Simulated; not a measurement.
# Which site? Si in place of Al in random zinc-blende (Ga, In, Al)As solid solution (64 atoms), part 2 of 2

Aim: make Si in place of Al at several sites of random zinc-blende (Ga, In, Al)As solid solution (64 atoms), relax each, and compare their energies.

Kohn-Sham DFT, PBE, PAW (set soft_1), plane waves.

The cell: 10 In, 32 As, 11 Ga and 11 Al. The Brillouin zone is sampled at Γ only, in a cell whose shortest periodic width is 12 Å.

So far. Step 2 (Single point at the start): The r.m.s. force at the start is 1.1 eV/Å. Step 3 (Relaxation): The relaxation converged after 4 steps, 8.56 eV below its start, with a largest force component of 0.021 eV/Å.

### Step 5. Si on a site of Al, site Al31

The site has 4 bonded neighbours (As4) at 2.45 Å on average, by cutoffs that count no bonds between two metal atoms or like ions. The change is made in the relaxed cell and the atoms are relaxed again.

input.yaml

```yaml
crystal:
  lattice:
    - [11.554, 0.0, 0.0]
    - [0.0, 11.554, 0.0]
    - [0.0, 0.0, 11.554]
  atoms:
    [... atom lines 1 to 27 left out ...]
    - { symbol: As, position: [0.14004, 0.87578, 0.87424] }
    - { symbol: Ga, position: [0.25445, 0.49784, 0.74701] }
    - { symbol: As, position: [0.37775, 0.62297, 0.87214] }
    - { symbol: Si, position: [0.25105, 0.74846, 0.50397] }
    - { symbol: As, position: [0.37393, 0.87735, 0.62198] }
    - { symbol: In, position: [0.50039, 0.00509, 0.99579] }
    - { symbol: As, position: [0.6287, 0.13182, 0.1337] }
    [... atom lines 35 to 64 left out ...]
kpoints:
  mp_grid: { grid: [1, 1, 1] }
hamiltonian:
  xc: pbe
  pseudopotentials: { kind: paw, paw: { folder: soft_1 } }
scf:
  occupations: { method: gaussian, width: 0.025 }
output:
  forces: true
  eigenvalues: true
relax:
  f_tol: 0.05
  max_steps: 90
```

Launch:

```bash
dft run input.yaml --threads 4 --pin off --max-ram 8192MiB --backend cpu --events-out ev --progress --plain --runs-dir out
```

Numbers of over 12 decimals in the logs are rounded to 6 here.

Log:

```text
[...]
Crystal: 64 atoms, lattice volume = 1542.400 Å³
Basis set: ecut = 420 eV, 30095 PW (Γ), exchange–correlation on 160×160×160 points (8 copies of the dense FFT grid, shifted against one another)
Bands: 473, of which v1, the nominal top of the filled ones, is band 394 counted from 1 (393 counted from 0)
Symmetry: 1 space group operations
[...]
k-points: 1
[...]
SCF iter   1: F=—  HF=-259018.976038 eV  |F-HF|=—  |Δ(HF+E_count)|=         —  Δρ=3.91e-2  dr2=2.11e1  ethr=3.10e-3  ⟨swp⟩=6.0  Hψ=1789  notcnv=0  defer=3
[...]
SCF iter   8: F=—  HF=-259015.111438 eV  |F-HF|=—  |Δ(HF+E_count)|=   2.48e-4  Δρ=3.55e-5  dr2=1.49e-5  ethr=1.86e-8  ⟨swp⟩=2.0  Hψ=795  notcnv=0  defer=72
SCF iter   9: F=-259015.111475 eV  HF=-259015.111473 eV  |F-HF|=1.41e-6  |Δ(HF+E_count)|=   3.51e-5  Δρ=8.97e-6  dr2=1.31e-6  ethr=1.89e-9  ⟨swp⟩=14.0  Hψ=2677  notcnv=0
SCF 1 converged in 9 iterations: F = -259015.111475 eV  dr2 = 1.31e-6
[...]
relax step   1: F+E_penalty+E_count = -259015.11147474 eV  Δ(F+E_penalty+E_count) = +0.000e0 eV  max|allowed force component| = 4.469e-1 eV/Å  Δτ_max = 0.0000 Å  (9 SCF iters, dr2 threshold 6.25e-5 eV, accepted)
[...]
relax step   2: F+E_penalty+E_count = -259015.21607002 eV  Δ(F+E_penalty+E_count) = -1.046e-1 eV  max|allowed force component| = 1.720e-1 eV/Å  Δτ_max = 0.0584 Å  (10 SCF iters, dr2 threshold 1.25e-5 eV, accepted)
[...]
relax step   3: F+E_penalty+E_count = -259015.22464142 eV  Δ(F+E_penalty+E_count) = -8.571e-3 eV  max|allowed force component| = 2.936e-2 eV/Å  Δτ_max = 0.0242 Å  (13 SCF iters, accepted)
SCF converged after 13 iterations
Free energy (F): -259015.224641 eV
[...]
Internal energy: -259015.210537 eV  (E = F + TS)
E sigma→0 (E₀):  -259015.217589 eV
Entropy (-TS):   -0.014105 eV (-0.220 meV/atom)
Fermi energy:    7.923793 eV
[...]
Σ components = -259015.224641   (vs F -259015.224641, Δ=0.00e0)
--- Forces (eV/Å), atoms counted from 1 ---
  atom   1  In    -0.00510302     0.00228831    -0.00554909
  atom   2  As     0.00218300     0.00349574    -0.00187046
  atom   3  In    -0.00509457     0.00723769    -0.00694644
  atom   4  As     0.00588780     0.00104765     0.00710278
[...]
atom  64  As    -0.00103620     0.00034952    -0.00409836
  max |Σ_I F_I| component: 1.75e-5 eV/Å
--- Band table (eV) ---
[...]
--- Relaxed structure (3 steps of the walk, 3 accepted, 0 SCFs on fresh bases) ---
  F+E_penalty+E_count = -259015.22464142 eV   max|allowed force component| = 2.936e-2 eV/Å
  atoms:
    - { symbol: In, position: [0.998313, 0.00532654, 0.995640] }
    - { symbol: As, position: [0.132625, 0.136051, 0.117887] }
    - { symbol: In, position: [0.998170, 0.252901, 0.253901] }
    - { symbol: As, position: [0.133374, 0.381292, 0.381906] }
[...]
- { symbol: As, position: [0.866827, 0.882104, 0.618495] }
```

Run time: 50 s. Hardware: 4 threads of AMD EPYC 9B14 (Zen 4), shared host; peak memory 2.5 GiB; 3.1 min of CPU time.

The relaxation converged after 3 steps, 0.113 eV below its start, with a largest force component of 0.029 eV/Å.

A closer look about the Si atom, after relaxation: 10 atoms, nearest first, numbered in the order of the input, with positions taken from that point.

| atom | x | y | z | distance (Å) | bonds |
| --- | --- | --- | --- | --- | --- |
| Si31 | 0.00 | 0.00 | 0.00 | 0.00 | 4 |
| As20 | -1.41 | 1.42 | -1.28 | 2.37 | 4 |
| As26 | -1.34 | -1.47 | 1.30 | 2.37 | 4 |
| As22 | 1.32 | -1.45 | -1.36 | 2.39 | 4 |
| As32 | 1.39 | 1.43 | 1.35 | 2.41 | 4 |
| Ga59 | 2.83 | 0.00 | 2.79 | 3.97 | 4 |
| In27 | -2.86 | 0.08 | 2.78 | 3.99 | 4 |
| Ga29 | 0.07 | -2.89 | 2.81 | 4.03 | 4 |
| Ga13 | -0.02 | 2.93 | 2.79 | 4.04 | 4 |
| Al57 | 2.85 | -2.87 | -0.03 | 4.05 | 4 |

The column of bonds counts only the pairs As-Ga within 2.93 Å, As-Al within 2.88 Å, As-In within 3.05 Å, As-Si within 2.83 Å; other neighbours, such as metal atoms beside each other in a compound, aren't counted, and periodic images can show an atom twice.

The largest move is 0.07 Å, by As20.

### Step 6. Si on a site of Al, site Al63

The site has 4 bonded neighbours (As4) at 2.46 Å on average. 

Input and log are left out; they have the form of those shown for this kind of step.

Run time: 52 s. Hardware: 4 threads of AMD EPYC 9B14 (Zen 4), shared host; peak memory 2.4 GiB.

The relaxation converged after 3 steps, 0.107 eV below its start, with a largest force component of 0.037 eV/Å.

### Step 7. Si on a site of Al, site Al43

The site has 4 bonded neighbours (As4) at 2.44 Å on average. 

Input and log are left out; they have the form of those shown for this kind of step.

Run time: 48 s. Hardware: 4 threads of AMD EPYC 9B14 (Zen 4), shared host; peak memory 2.4 GiB.

The relaxation converged after 3 steps, 0.125 eV below its start, with a largest force component of 0.031 eV/Å.

### Step 8. The sites compared

All these cells hold the same atoms, so their energies can be compared with no chemical potential.

```csv
site,neighbours,mean distance (Å),atoms within 6 Å,energy over the best site (eV),before relaxation (eV),gain on relaxing (eV)
Al43,As4,2.44,34,0.00,0.00,0.12
Al31,As4,2.45,34,0.04,0.03,0.11
Al63,As4,2.46,34,0.09,0.08,0.11
```

Neighbours are those of the relaxed host within 2.88 Å (As-Al); other pairs aren't counted.

### Step 9. Outcome

The cheapest site is Al43 (4 neighbours, As4); the dearest, Al63 (4 neighbours, As4), costs 0.093 eV more. Sites with the same first shell differ by up to 0.09 eV, from their geometry, farther neighbours or both. Relaxation gains 0.11 to 0.12 eV and leaves the best site the same.

**Limits.** Defects are neutral and interact with their images. Only 3 of the 11 Al sites were tried; unless symmetry makes the others alike to these, a cheaper one may exist. The change leaves an odd electron count, and these runs have no spin polarisation. The host structure and its lattice constant were typed by rule, without a check against the phase diagram. The pressure of 3.4 GPa means that a free cell would grow at this level.

The DFT runs together took 3.7 min of wall time.

[Logs are printed without paths, hosts, clocks, repeated set-up lines and the standing remarks that a program may print on its own settings, such as how far it seeks lower states.]

[Hosts, paths, dates, database ids (printed as entryN), source tags and the programs' standing remarks are cut or masked in the printed files.]
